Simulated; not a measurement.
# H-GeGe-H chair bilayer (AA) in a perpendicular field

Aim: how the H-GeGe-H chair bilayer (AA) screens a field along its normal, and what the field does to its bands. A positive field points along +c.

Main program and level: unnamed code; plane-wave DFT, PBE-D3(BJ), built-in PAW, in the first sound run; inputs show where later runs differ.

### 1. Starting point

The cell holds 8 atoms: 4 H and 4 Ge. Its edges and angles: a = 3.960 Å, b = 3.960 Å, c = 50.840 Å, α = 90.0°, β = 90.0°, γ = 120.0°. Regions: layer 1: H-GeGe-H chair, 4 atoms (2 H and 2 Ge); layer 2: H-GeGe-H chair, 4 atoms (2 H and 2 Ge). Vacuum lies along c.

### 2. Relaxation

The starting cell is a guess, so the in-plane lattice and the atoms are relaxed first, with the slab cut off from its images along the normal.

Input file input.yaml:

```yaml
crystal:
  lattice:
    - [3.96, 0.0, 0.0]
    - [-1.98, 3.429460599, 0.0]
    - [0.0, 0.0, 50.8399999975]
  atoms:
    - { symbol: H, position: [0.6666666667, 0.3333333333, 0.4022423289] }
    - { symbol: Ge, position: [0.6666666667, 0.3333333333, 0.4319433517] }
    - { symbol: Ge, position: [0.3333333333, 0.6666666667, 0.4476789929] }
    - { symbol: H, position: [0.3333333333, 0.6666666667, 0.4773800157] }
    - { symbol: H, position: [0.6666666667, 0.3333333333, 0.5226199843] }
    - { symbol: Ge, position: [0.6666666667, 0.3333333333, 0.5523210071] }
    - { symbol: Ge, position: [0.3333333333, 0.6666666667, 0.5680566483] }
    - { symbol: H, position: [0.3333333333, 0.6666666667, 0.5977576711] }
  periodic: [true, true, false]
kpoints:
  mp_grid: { grid: [12, 12, 1] }
hamiltonian:
  xc: pbe
  dispersion: d3bj
scf:
  occupations: { method: fermi_dirac, width: 0.05 }
  convergence: { dr2_threshold: 1.0e-09 }
relax:
  f_tol: 0.004
  max_steps: 90
  cell: {}
output:
  write_potential: true
  write_density: true
  volumetric_format: npy
```

Started as:

```console
$ dft run input.yaml --threads 4 --pin off --max-ram 6144MiB --backend cpu --events-out ev --progress --plain --runs-dir out
```

Numbers of over 12 decimals in the logs are rounded to 6 here.

The log of the run:

```text
Warning: relax.cell: scf.convergence.dr2_threshold = 1e-9 eV is looser than the 2.01205421742e-10 eV advised for a relaxation that steers and ends on the stress (1e-10 eV for each atom of the cell: 8, times the square of relax.cell.stress_2d_tol = 0.05 N/m over 19.9 Å (the atoms' height at the walk's start and 5 Å past either face), 2.508e-2 GPa, over a crystal's default 0.05). What an SCF threshold leaves in a stress goes as its square root, and in the free energy as the threshold itself, and one threshold admits the most on a small cell: [figures from the program's tests cut] Set scf.convergence.dr2_threshold to 2.01205421742e-10 eV or tighter. [rest of the remark cut]
Engine: dft, aarch64-unknown-linux-gnu
Pseudopotentials: kind: paw
Pseudopotential: H, paw, valence charge 1, recommended cutoff 420 eV (normal), H.paw
Pseudopotential: Ge, paw, valence charge 14, recommended cutoff 420 eV (normal), Ge.paw
Functional definition: PBE
  parameter kappa = 0.804
  parameter beta = 0.066725
  exchange = pbe_x(kappa = kappa, mu = beta*pi^2/3)
  correlation = pbe_c(beta = beta)
Crystal: 8 atoms, lattice volume = 690.441 Å³
Basis set: ecut = 420 eV, 13669 PW (Γ), exchange–correlation on 54×54×720 points (8 copies of the dense FFT grid, shifted against one another)
Bands: 38, of which v1, the nominal top of the filled ones, is band 30 counted from 1 (29 counted from 0)
Symmetry: 12 space group operations
Space group: P-3m1 (ITA 164), of the structure as read, at distance tolerance 8.8e-5 Å
k-points: 19 of 144
Non-local potential: H, projectors of the file, l = 0: 2, l = 1: 1
Non-local potential: Ge, projectors of the file, l = 0: 2, l = 1: 2, l = 2: 3, l = 3: 1
PAW form: soft (Blöchl's): semilocal exchange-correlation on the pseudo side does not see the compensation charge
PAW one-centre angular grid: H, 110 points (default); XC on 64 Gauss nodes
PAW one-centre angular grid: Ge, 590 points (default); XC on 64 Gauss nodes
Initial density: superposition of atomic densities (neutral atoms: chi_scale 0, normalization atom), corrected by the library's trained network
Initial wavefunctions: pseudopotential atomic-orbital guess
Functional: x = pbe(κ = 0.804, μ = 0.219515), c = pbe(β = 0.066725)
SCF iter   1: F=—  HF=-17243.287163 eV  |F-HF|=—  |Δ(HF+E_count)|=         —  Δρ=6.69e-4  dr2=8.00e-3  ethr=1.77e-3  ⟨swp⟩=10.7  Hψ=3820  notcnv=0  defer=5
preconditioner: auto → Resta (q_TF=auto, 1.816 Å⁻¹)  ε∞=1.5  [insulator: Δε(μ)=1.391 eV  Ē_g=9.389 eV  σ=0.050 eV  W_gap=1.00  n_scr=28 (ndim 8)  ℏωp=6.3 eV  f_vac=0.777  D(μ)=0.00/eV (n_scr^D=0)  ε∞_Penn≈1.5  vacuum switching on, ρ_ref=6.4e-3 e/Å³]
SCF iter   2: F=—  HF=-17243.284101 eV  |F-HF|=—  |Δ(HF+E_count)|=   3.06e-3  Δρ=4.55e-4  dr2=3.00e-3  ethr=1.33e-5  ⟨swp⟩=3.1  Hψ=1740  notcnv=0  defer=46
SCF iter   3: F=—  HF=-17243.284347 eV  |F-HF|=—  |Δ(HF+E_count)|=   2.46e-4  Δρ=1.68e-4  dr2=7.63e-4  ethr=5.00e-6  ⟨swp⟩=2.2  Hψ=1293  notcnv=0  defer=46
SCF iter   4: F=—  HF=-17243.285070 eV  |F-HF|=—  |Δ(HF+E_count)|=   7.22e-4  Δρ=1.28e-4  dr2=1.84e-4  ethr=1.27e-6  ⟨swp⟩=2.7  Hψ=1301  notcnv=0  defer=46
SCF iter   5: F=—  HF=-17243.285208 eV  |F-HF|=—  |Δ(HF+E_count)|=   1.38e-4  Δρ=6.41e-5  dr2=2.32e-5  ethr=3.07e-7  ⟨swp⟩=3.2  Hψ=1367  notcnv=0  defer=46
SCF iter   6: F=—  HF=-17243.285143 eV  |F-HF|=—  |Δ(HF+E_count)|=   6.54e-5  Δρ=1.36e-5  dr2=1.02e-6  ethr=3.87e-8  ⟨swp⟩=2.2  Hψ=1269  notcnv=0  defer=46
SCF iter   7: F=—  HF=-17243.285158 eV  |F-HF|=—  |Δ(HF+E_count)|=   1.59e-5  Δρ=3.90e-6  dr2=6.74e-8  ethr=1.71e-9  ⟨swp⟩=2.9  Hψ=1404  notcnv=0  defer=45
SCF iter   8: F=—  HF=-17243.285159 eV  |F-HF|=—  |Δ(HF+E_count)|=   4.70e-7  Δρ=1.26e-6  dr2=7.67e-9  ethr=1.12e-10  ⟨swp⟩=2.9  Hψ=1344  notcnv=0  defer=45
SCF iter   9: F=-17243.285159 eV  HF=-17243.285159 eV  |F-HF|=5.07e-9  |Δ(HF+E_count)|=   1.26e-7  Δρ=2.77e-7  dr2=3.69e-10  ethr=1.67e-12  ⟨swp⟩=8.1  Hψ=5076  notcnv=0
SCF 1 converged in 9 iterations: F = -17243.285159 eV  dr2 = 3.69e-10
  greatest PAW one-centre occupation: 0.998 electrons in one spin orbital (limit 2), on the Ge atom at site 5 (counted from 0), in its partial waves of l = 2
relax step   1: F+E_penalty+E_count = -17243.28515909 eV  Δ(F+E_penalty+E_count) = +0.000e0 eV  max|allowed force component| = 7.476e-1 eV/Å  Δτ_max = 0.0000 Å  P = +2.136 N/m  Ω = 690.441 Å³  fix = [c, alpha, beta]  reactions: c +0.000 N/m  (9 SCF iters, accepted)
Crystal: 8 atoms, lattice volume = 711.550 Å³
Basis set: ecut = 420 eV, 13981 PW (Γ), exchange–correlation on 54×54×720 points (8 copies of the dense FFT grid, shifted against one another)
Initial density: handed on by an earlier stage of this run
Initial wavefunctions: those handed on with the density
iter 1 solved again at ethr=6.30e-4 eV; its pass at ethr=3.10e-3 eV (dr2=3.78e-1 eV) is discarded
SCF iter   1: F=—  HF=-17243.432006 eV  |F-HF|=—  |Δ(HF+E_count)|=         —  Δρ=9.25e-3  dr2=3.94e-1  ethr=6.30e-4  ⟨swp⟩=2.1  Hψ=4063  notcnv=0
preconditioner: auto → Resta (q_TF=auto, 1.807 Å⁻¹)  ε∞=1.4  [insulator: Δε(μ)=1.112 eV  Ē_g=9.285 eV  σ=0.050 eV  W_gap=1.00  n_scr=34 (ndim 8)  ℏωp=6.2 eV  f_vac=0.787  D(μ)=0.00/eV (n_scr^D=0)  ε∞_Penn≈1.4  vacuum switching on, ρ_ref=6.3e-3 e/Å³]
SCF iter   2: F=—  HF=-17243.395255 eV  |F-HF|=—  |Δ(HF+E_count)|=   3.68e-2  Δρ=3.73e-3  dr2=1.09e-1  ethr=6.30e-4  ⟨swp⟩=4.5  Hψ=1307  notcnv=0  defer=2
SCF iter   3: F=—  HF=-17243.387857 eV  |F-HF|=—  |Δ(HF+E_count)|=   7.40e-3  Δρ=2.56e-3  dr2=6.08e-2  ethr=1.82e-4  ⟨swp⟩=4.5  Hψ=1588  notcnv=0  defer=15
SCF iter   4: F=—  HF=-17243.379707 eV  |F-HF|=—  |Δ(HF+E_count)|=   8.15e-3  Δρ=2.48e-4  dr2=4.37e-4  ethr=1.01e-4  ⟨swp⟩=3.4  Hψ=1143  notcnv=0  defer=29
SCF iter   5: F=—  HF=-17243.379582 eV  |F-HF|=—  |Δ(HF+E_count)|=   1.25e-4  Δρ=8.63e-5  dr2=6.47e-5  ethr=7.29e-7  ⟨swp⟩=3.0  Hψ=1363  notcnv=0  defer=29
SCF iter   6: F=—  HF=-17243.379506 eV  |F-HF|=—  |Δ(HF+E_count)|=   7.66e-5  Δρ=2.91e-5  dr2=5.14e-6  ethr=1.08e-7  ⟨swp⟩=2.6  Hψ=1291  notcnv=0  defer=29
SCF iter   7: F=—  HF=-17243.379523 eV  |F-HF|=—  |Δ(HF+E_count)|=   1.77e-5  Δρ=6.70e-6  dr2=1.92e-7  ethr=8.56e-9  ⟨swp⟩=3.1  Hψ=1096  notcnv=0  defer=29
SCF iter   8: F=—  HF=-17243.379523 eV  |F-HF|=—  |Δ(HF+E_count)|=   1.46e-7  Δρ=1.45e-6  dr2=1.11e-8  ethr=3.19e-10  ⟨swp⟩=2.7  Hψ=1378  notcnv=0  defer=29
SCF iter   9: F=—  HF=-17243.379523 eV  |F-HF|=—  |Δ(HF+E_count)|=   6.01e-8  Δρ=4.71e-7  dr2=2.32e-9  ethr=1.67e-12  ⟨swp⟩=10.3  Hψ=4702  notcnv=0
[...]
relax step  11: F+E_penalty+E_count = -17243.43874483 eV  Δ(F+E_penalty+E_count) = -1.884e-5 eV  max|allowed force component| = 3.365e-5 eV/Å  Δτ_max = 0.0002 Å  P = -0.001 N/m  Ω = 720.688 Å³  energy of the carried Pulay correction = -2.948e-3 eV  fix = [c, alpha, beta]  reactions: c -0.000 N/m  (5 SCF iters, accepted)
Basis set: ecut = 420 eV, 14089 PW (Γ), exchange–correlation on 60×60×720 points (8 copies of the dense FFT grid, shifted against one another)
Initial wavefunctions: pseudopotential atomic-orbital guess (no wavefunctions were taken with the density)
iter 1 solved again at ethr=5.91e-7 eV; its pass at ethr=3.10e-3 eV (dr2=3.55e-4 eV) is discarded
SCF iter   1: F=—  HF=-17243.382380 eV  |F-HF|=—  |Δ(HF+E_count)|=         —  Δρ=4.93e-4  dr2=6.65e-5  ethr=5.91e-7  ⟨swp⟩=4.2  Hψ=6046  notcnv=0
preconditioner: auto → Resta (q_TF=auto, 1.803 Å⁻¹)  ε∞=1.5  [insulator: Δε(μ)=0.973 eV  Ē_g=9.216 eV  σ=0.050 eV  W_gap=1.00  n_scr=46 (ndim 8)  ℏωp=6.2 eV  f_vac=0.797  D(μ)=0.00/eV (n_scr^D=0)  ε∞_Penn≈1.5  vacuum switching on, ρ_ref=6.2e-3 e/Å³]
SCF iter   2: F=—  HF=-17243.420589 eV  |F-HF|=—  |Δ(HF+E_count)|=   3.82e-2  Δρ=2.47e-4  dr2=2.95e-5  ethr=1.11e-7  ⟨swp⟩=2.9  Hψ=1147  notcnv=0
SCF iter   3: F=—  HF=-17243.434623 eV  |F-HF|=—  |Δ(HF+E_count)|=   1.40e-2  Δρ=1.27e-4  dr2=1.02e-5  ethr=4.92e-8  ⟨swp⟩=2.9  Hψ=1123  notcnv=0
SCF iter   4: F=—  HF=-17243.440153 eV  |F-HF|=—  |Δ(HF+E_count)|=   5.53e-3  Δρ=5.37e-5  dr2=1.66e-6  ethr=1.70e-8  ⟨swp⟩=3.1  Hψ=1113  notcnv=0  defer=4
SCF iter   5: F=—  HF=-17243.441699 eV  |F-HF|=—  |Δ(HF+E_count)|=   1.55e-3  Δρ=1.67e-5  dr2=2.43e-7  ethr=2.77e-9  ⟨swp⟩=2.9  Hψ=1038  notcnv=0  defer=10
SCF iter   6: F=—  HF=-17243.441959 eV  |F-HF|=—  |Δ(HF+E_count)|=   2.61e-4  Δρ=2.97e-6  dr2=7.97e-9  ethr=4.05e-10  ⟨swp⟩=3.7  Hψ=1401  notcnv=0  defer=12
SCF iter   7: F=—  HF=-17243.441979 eV  |F-HF|=—  |Δ(HF+E_count)|=   1.95e-5  Δρ=4.62e-7  dr2=1.22e-9  ethr=1.33e-11  ⟨swp⟩=3.9  Hψ=1428  notcnv=0  defer=13
iter 8 met the thresholds in force, and the SCF goes on: an eigenvalue changes by 1.063 meV, over its tolerance of 1.061 meV (output.eigenvalues, Limitations)
SCF iter   8: F=-17243.441980 eV  HF=-17243.441980 eV  |F-HF|=3.90e-8  |Δ(HF+E_count)|=   9.49e-7  Δρ=1.38e-7  dr2=1.51e-10  ethr=1.67e-12  ⟨swp⟩=18.5  Hψ=5078  notcnv=0
iter 9 met the thresholds in force, and the SCF goes on: an eigenvalue changes by 1.21 meV, over its tolerance of 1.01 meV (output.eigenvalues, Limitations)
SCF iter   9: F=-17243.441980 eV  HF=-17243.441980 eV  |F-HF|=7.65e-9  |Δ(HF+E_count)|=   3.16e-8  Δρ=2.71e-8  dr2=1.03e-11  ethr=1.00e-12  ⟨swp⟩=5.9  Hψ=3832  notcnv=0
Mixer restart at iter 9: flushing history
SCF iter  10: F=-17243.441980 eV  HF=-17243.441980 eV  |F-HF|=1.89e-10  |Δ(HF+E_count)|=   7.35e-9  Δρ=3.54e-8  dr2=5.37e-11  ethr=1.00e-12  ⟨swp⟩=6.8  Hψ=3634  notcnv=0
SCF 12 converged in 10 iterations: F = -17243.441980 eV  dr2 = 5.37e-11
relax step  12: F+E_penalty+E_count = -17243.44197967 eV  Δ(F+E_penalty+E_count) = -3.235e-3 eV  max|allowed force component| = 7.699e-4 eV/Å  Δτ_max = 0.0000 Å  P = +0.020 N/m  Ω = 720.688 Å³  fix = [c, alpha, beta]  reactions: c +0.000 N/m  stress off target by 1.98e-2 N/m on what of the cell is left free  SCF on the basis re-selected at this cell (its energy is not comparable with the rows above)  (10 SCF iters)
basis re-selected at this cell: Δ(F+E_penalty+E_count) = -3.235e-3 eV, ΔP = +0.021 N/m vs the last step (what re-selecting the basis moved, of the pressure what is left beyond the Pulay correction that the steps carried, after the strain that the cell walked since its last selection, with what the two solves' SCF thresholds leave and, on support functions, any second-order correction that the steps lacked; it is no measure of the basis error at this ecutwfc). The dense FFT grid was sized anew with the basis: this SCF ran on 30×30×360 points, the steps before it on 27×27×360, so part of this shift can come from that change (see relax.cell in the input reference). [rest of the remark cut]
WARN: The output density's exchange-correlation potential varies sharply where the density is thin. Do not read a vacuum level from v_tot or v_xc, or from such a field of the output density. On a cell that repeats whose density bears no net charge and no dipole along the vacuum's axis use v_es (v_loc + v_h of the components); under efield.dipole_correction with no amplitude use v_es + v_field, which holds any externa [...]
SCF converged after 10 iterations
an eigenvalue changed by more than its tolerance at an iteration that met the thresholds in force, so the SCF went on 2 times, its first undamped step at iteration 9: the last check found none over its tolerance
Free energy (F): -17243.441980 eV
Harris-Foulkes:  -17243.441980 eV  (|F-HF|=1.89e-10)
Internal energy: -17243.441978 eV  (E = F + TS)
E sigma→0 (E₀):  -17243.441979 eV
Entropy (-TS):   -0.000002 eV (-0.000 meV/atom)
Fermi energy:    -4.377685 eV
--- Per-component energies (eV) ---
  E_band       = -1346.881417
  E_kinetic    = 497.270452
  E_local      = -236436.386288  (includes V_loc(G=0)·N_el)
  E_nonlocal   = 1683.413947
  E_hartree    = 117235.587388
  E_xc         = -336.142823
  E_vxc        = -302.026735  (∫ρ·V_xc dr)
  E_paw        = -8084.835115  (= ΣΔE_a)
  E_vpaw       = -1260.325158  (= ΣTr[D̂ρ^β])
  E_aug_tail   = -0.003768  (compensation charges beyond the density's cutoff)
  E_ewald      = 108198.516688
  E_disp       = -0.862459  (pairwise vdW)
  E_smearing   = -0.000002  (= −TS)
  E_closure    = 0.000000  (closes the sum)
  Σ components = -17243.441980   (vs F -17243.441980, Δ=0.00e0)
--- Forces (eV/Å), atoms counted from 1 ---
  atom   1  H     -0.00000000    -0.00000000     0.00069360
  atom   2  Ge     0.00000000     0.00000000    -0.00053767
  atom   3  Ge     0.00000000    -0.00000000     0.00049851
  atom   4  H      0.00000000     0.00000000    -0.00076986
  atom   5  H      0.00000000    -0.00000000     0.00076986
  atom   6  Ge    -0.00000000     0.00000000    -0.00049851
  atom   7  Ge     0.00000000    -0.00000000     0.00053767
  atom   8  H      0.00000000     0.00000000    -0.00069360
  max |Σ_I F_I| component: 1.85e-17 eV/Å
--- 2D stress c σ (N/m, compression-positive) ---
        0.019818      -0.000000      -0.000000
       -0.000000       0.019818      -0.000000
       -0.000000      -0.000000       0.000000
  P = ½ c Tr σ = 0.0198 N/m
--- Band table (eV; the first three rows and the last of 19) ---
  k-point 0: bands = [... 26 lower, -4.9470, -4.9470, -4.8943, -4.8943, -3.9166, -3.6355, -1.0494, -0.7900, ... 4 higher]
  k-point 1: bands = [... 26 lower, -5.8250, -5.6827, -5.1054, -5.0507, -3.0632, -2.9325, -1.1330, -0.9637, ... 4 higher]
  k-point 2: bands = [... 26 lower, -6.9634, -6.5639, -5.4684, -5.4102, -2.5344, -2.3908, -1.0732, -0.7363, ... 4 higher]
  k-point 18: bands = [... 26 lower, -8.2128, -8.1248, -7.7247, -7.7247, -1.1158, -0.9118, -0.9118, -0.0580, ... 4 higher]
  the weakly bound empty levels are not read free of the cell's end (no_gap_told)
--- Relaxed structure (11 steps of the walk, 10 accepted, 1 SCFs on fresh bases) ---
  F+E_penalty+E_count = -17243.44197967 eV   max|allowed force component| = 7.699e-4 eV/Å   (the final SCF, on the basis selected at the relaxed cell)
  cell:  # Å, volume = 720.6882 Å³
    - [4.045811, 0.0, 0]
    - [-2.022906, 3.503775, 0]
    - [0, 0, 50.8399999975]
  atoms:
    - { symbol: H, position: [0.666667, 0.333333, 0.414490] }
    - { symbol: Ge, position: [0.666667, 0.333333, 0.444990] }
    - { symbol: Ge, position: [0.333333, 0.666667, 0.459467] }
    - { symbol: H, position: [0.333333, 0.666667, 0.489895] }
    - { symbol: H, position: [0.666667, 0.333333, 0.510105] }
    - { symbol: Ge, position: [0.666667, 0.333333, 0.540533] }
    - { symbol: Ge, position: [0.333333, 0.666667, 0.555010] }
    - { symbol: H, position: [0.333333, 0.666667, 0.585510] }
```

Wall time 1.9 min (4 threads of Arm Neoverse V1, shared host); peak memory 1.4 GiB; 7.6 min of CPU time.

The steps of the relaxation:

```csv
step,energy less that of the first step (eV),largest force component (eV/Å),volume (Å³)
1,0.0000,0.7476,690.44
2,-0.0944,0.2133,711.55
3,-0.1218,0.0938,723.04
4,-0.1435,0.1016,725.18
5,-0.1519,0.0550,722.05
6,-0.1507,0.1422,714.92
7,-0.1532,0.0082,721.23
8,-0.1535,0.0175,719.21
9,-0.1536,0.0090,720.66
10,-0.1536,0.0049,720.85
11,-0.1536,0.0000,720.69
12*,-0.1568,0.0008,720.69
```

Relaxation steps marked * repeat the geometry before them on a plane-wave basis chosen anew for their cell, so energy and pressure can jump there. Relaxation step 6 was tried and not accepted.

Forces are held to the 12 operations that the run works with; a distortion that breaks them can't arise in this run.

```csv
cell as run,before,after,change
a (Å),3.960,4.046,+2.2 %
b (Å),3.960,4.046,+2.2 %
```

The atoms that moved most (Å, along periodic axes as changes of fractional coordinates times the final cell, across vacuum about the mean position):

```csv
atom,dx,dy,dz,length
Ge2,0.000,0.000,0.663,0.663
Ge7,0.000,0.000,-0.663,0.663
H5,0.000,0.000,-0.636,0.636
H4,0.000,0.000,0.636,0.636
H1,0.000,0.000,0.623,0.623
H8,0.000,0.000,-0.623,0.623
Ge6,0.000,0.000,-0.599,0.599
Ge3,0.000,0.000,0.599,0.599
```

The lattice constant a goes from 3.960 to 4.046 Å.

(Continued in part 2 of 3.)

[Logs are printed without paths, hosts, clocks, repeated set-up lines and the standing remarks that a program may print on its own settings, such as how far it seeks lower states.]

[Hosts, paths, dates, database ids (printed as entryN), source tags and the programs' standing remarks are cut or masked in the printed files.]

[Maps of the electrostatic potential energy from the program leave out the sawtooth potential of an applied field or a dipole correction, so their vacuum need not be flat; planar profiles and work functions include it.]
